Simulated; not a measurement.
# Transmission past a defect: armchair GaN nanoribbon (N = 4, H edges), Pt in place of one edge or surface Ga, part 2 of 4

Aim: how much does this defect scatter, and at which energies?

DFT PBE, plane waves, PAW; relaxation of a wire's period (the session's first sound run).

So far. Step 2 (The relaxed wire): The cell's length comes to 5.581 Å with spin left out.

**3. Bands of the perfect wire**

This step: DFT PBE, plane waves, PAW; channels and complex bands of a perfect wire.

At the relaxed period the Bloch states of the perfect wire are found at each energy: those that move forward count the open channels, and those that decay describe how a disturbance dies away inside the wire itself. An energy step of 0.035 eV is under the 0.039 eV that the program asks for its thermal average at 300 K.

input.yaml reads:

```yaml
crystal:
  lattice:
    - [14.456, 0.0, 0.0]
    - [0.0, 7.0, 0.0]
    - [0.0, 0.0, 5.5810176043]
  atoms:
    - { symbol: Ga, position: [0.33125062, 0.5, 0.99861571] }
    - { symbol: Ga, position: [0.554078907, 0.5, 0.006680695] }
    - { symbol: "N", position: [0.339033713, 0.5, 0.326641737] }
    - { symbol: "N", position: [0.556713221, 0.5, 0.338568958] }
    - { symbol: H, position: [0.763009636, 0.5, 0.363975805] }
    - { symbol: H, position: [0.278394019, 0.5, 0.419571148] }
    - { symbol: Ga, position: [0.445954209, 0.5, 0.506680695] }
    - { symbol: Ga, position: [0.668782497, 0.5, 0.49861571] }
    - { symbol: "N", position: [0.443319895, 0.5, 0.838568958] }
    - { symbol: "N", position: [0.660999403, 0.5, 0.826641737] }
    - { symbol: H, position: [0.237023481, 0.5, 0.863975805] }
    - { symbol: H, position: [0.721639097, 0.5, 0.919571148] }
kpoints:
  mp_grid: { grid: [1, 1, 15] }
scf:
  occupations: { method: fermi_dirac, width: 0.05 }
hamiltonian:
  xc: pbe
output:
  transmission:
    e_range: [-1.26, 1.26]
    de: 0.035
    kmesh: [1, 1]
    reduced_basis: true
    leads: [[0, 0]]
basis:
  ecutwfc: "350 eV"
```

On the command line:

```sh
dft run input.yaml --threads 4 --pin off --max-ram 16384MiB --backend cpu --events-out ev --progress --plain --runs-dir out
```

Numbers of over 12 decimals in the logs are rounded to 6 here.

The program printed:

```text
Warning: basis.ecutwfc = 350 eV is below the records' recommended 420 eV, and the density's cutoff is lower with it unless basis.ecutrho_ratio is high enough to keep the records' density cutoff: compare with a run at a higher cutoff
[...]
Crystal: 12 atoms, lattice volume = 564.754 Å³
Basis set: ecut = 350 eV, 8401 PW (Γ)
Bands: 50, of which v1, the nominal top of the filled ones, is band 38 counted from 1 (37 counted from 0)
Symmetry: 4 space group operations
[...]
k-points: 8 of 15 (time reversal used)
[...]
SCF iter   1: F=—  HF=-16731.860107 eV  |F-HF|=—  |Δ(HF+E_count)|=         —  Δρ=2.44e-3  dr2=1.96e-2  ethr=1.77e-3  ⟨swp⟩=7.4  Hψ=1854  notcnv=0  defer=3
[...]
SCF iter   8: F=-16731.873345 eV  HF=-16731.873345 eV  |F-HF|=1.75e-8  |Δ(HF+E_count)|=   1.80e-7  Δρ=1.09e-6  dr2=4.72e-9  ethr=1.32e-10  ⟨swp⟩=11.6  Hψ=1426  notcnv=0
SCF 1 converged in 8 iterations: F = -16731.873345 eV  dr2 = 4.72e-9
[...]
transmission: 7 of 42 steps passed
transmission: 14 of 42 steps passed
[...]
transmission: 42 of 42 steps passed
Second SCF, for the conductance: iteration 1, dr2 6.142e-9 eV
Second SCF, for the conductance: iteration 2, dr2 1.974e-9 eV
transmission: 7 of 42 steps passed
transmission: 14 of 42 steps passed
[...]
transmission: 42 of 42 steps passed
SCF converged after 8 iterations
Free energy (F): -16731.873345 eV
[...]
Internal energy: -16731.873345 eV  (E = F + TS)
E sigma→0 (E₀):  -16731.873345 eV
Fermi energy:    -1.298173 eV
[...]
--- Band table (eV; the first three rows and the last of 8) ---
  k-point 0: bands = [... 34 lower, -3.8661, -3.7943, -2.9883, -2.9230, 0.2997, 1.5418, 1.7592, 1.8282, ... 8 higher]
  k-point 1: bands = [... 34 lower, -3.8691, -3.8199, -3.0205, -2.9332, 0.3209, 1.5364, 1.7690, 1.8472, ... 8 higher]
  k-point 2: bands = [... 34 lower, -3.8989, -3.8387, -3.1098, -2.9623, 0.3862, 1.5233, 1.7920, 1.8678, ... 8 higher]
  k-point 7: bands = [... 34 lower, -4.2328, -4.0365, -3.4412, -3.3403, 1.3345, 1.5243, 1.5869, 1.6477, ... 8 higher]
--- Transmission ---
  basis      : 737 plane waves across, 7 finite elements along
  points     : 1, standing for a mesh of 1 x 1
  filling    : by a second SCF (2 iterations) under fermi_dirac of width 0.025852 eV on a mesh of 1 x 1 x 15, whose Fermi level is -1.306153 eV
  energies   : 73 from -1.260000 to 1.260000 eV about the Fermi level, 0.035000 eV apart; the leads are filled to 0.000000 eV, and channels, transmission and decay are at 0.000000 eV
  crystal 0  : N4H4Ga4, at the sites [0, 0], period 5.5810 Å: whole cells are its period
    offset         : up to 0.0000 Å between an atom of the period and one for which it stands
    channels       : 0.000000e0 a spin
    conductance    : none, crystal 0 has no channel at the energies, or these end too early or step too widely for 300 K: set another output.transmission.e_range or a lower de, or, where they end at an eighth of basis.ecutwfc, a higher one
    slowest decay  : 0.4067 /Å at (0.0000, 0.0000)
```

It took 2.5 min on 4 threads of Arm Neoverse V2, shared host; peak memory 1.3 GiB.

Numbers from this step:

- channels at the energy nearest the Fermi level, one spin: 0
- slowest decay in the lead at the energy nearest the Fermi level: 0.4067 Å⁻¹
- band gap: 3.223 eV

The open channels of the lead, one spin stays at 0 for energy from -1.26 to 1.26 eV.

The slowest values at each energy, most degenerate partners merged, listed up to 1.5 1/Å. Table of Im kz of the slowest decaying states by energy, zero at the Fermi level:

```csv
energy (eV),decay 1 (Å⁻¹),decay 2 (Å⁻¹),decay 3 (Å⁻¹),decay 4 (Å⁻¹)
-1.190,0.278,0.396,0.397,0.524
-1.085,0.300,0.400,0.401,0.535
-1.015,0.314,0.402,0.404,0.542
-0.910,0.332,0.404,0.407,0.552
-0.805,0.348,0.405,0.410,0.561
-0.700,0.362,0.407,0.412,0.570
-0.595,0.374,0.408,0.414,0.578
-0.490,0.385,0.408,0.416,0.585
-0.385,0.395,0.409,0.417,0.592
-0.315,0.401,0.409,0.417,0.596
-0.210,0.408,0.410,0.417,0.603
-0.105,0.408,0.417,0.417,0.608
0.000,0.407,0.416,0.423,0.614
0.105,0.405,0.415,0.429,0.619
0.210,0.404,0.413,0.434,0.624
0.315,0.402,0.410,0.438,0.629
0.385,0.401,0.408,0.441,0.632
0.490,0.398,0.405,0.444,0.637
0.595,0.395,0.401,0.446,0.641
0.700,0.392,0.396,0.448,0.642
0.805,0.388,0.391,0.449,0.635
0.910,0.384,0.384,0.450,0.627
1.015,0.377,0.380,0.450,0.618
1.085,0.371,0.377,0.449,0.612
1.190,0.362,0.372,0.448,0.602
```

By hand: a barrier of this wire, of length L, would pass T ∝ exp(−2κL) at this energy; with κ = 0.407 Å⁻¹ one decade takes ln 10 / (2κ) = 2.83 Å.

At the computed energy nearest the Fermi level there are 0 channels a spin; the gap is 3.22 eV.

[end of part 2 of 4]

[Logs are printed without paths, hosts, clocks, repeated set-up lines and the standing remarks that a program may print on its own settings, such as how far it seeks lower states.]

[Hosts, paths, dates, database ids (printed as entryN), source tags and the programs' standing remarks are cut or masked in the printed files.]
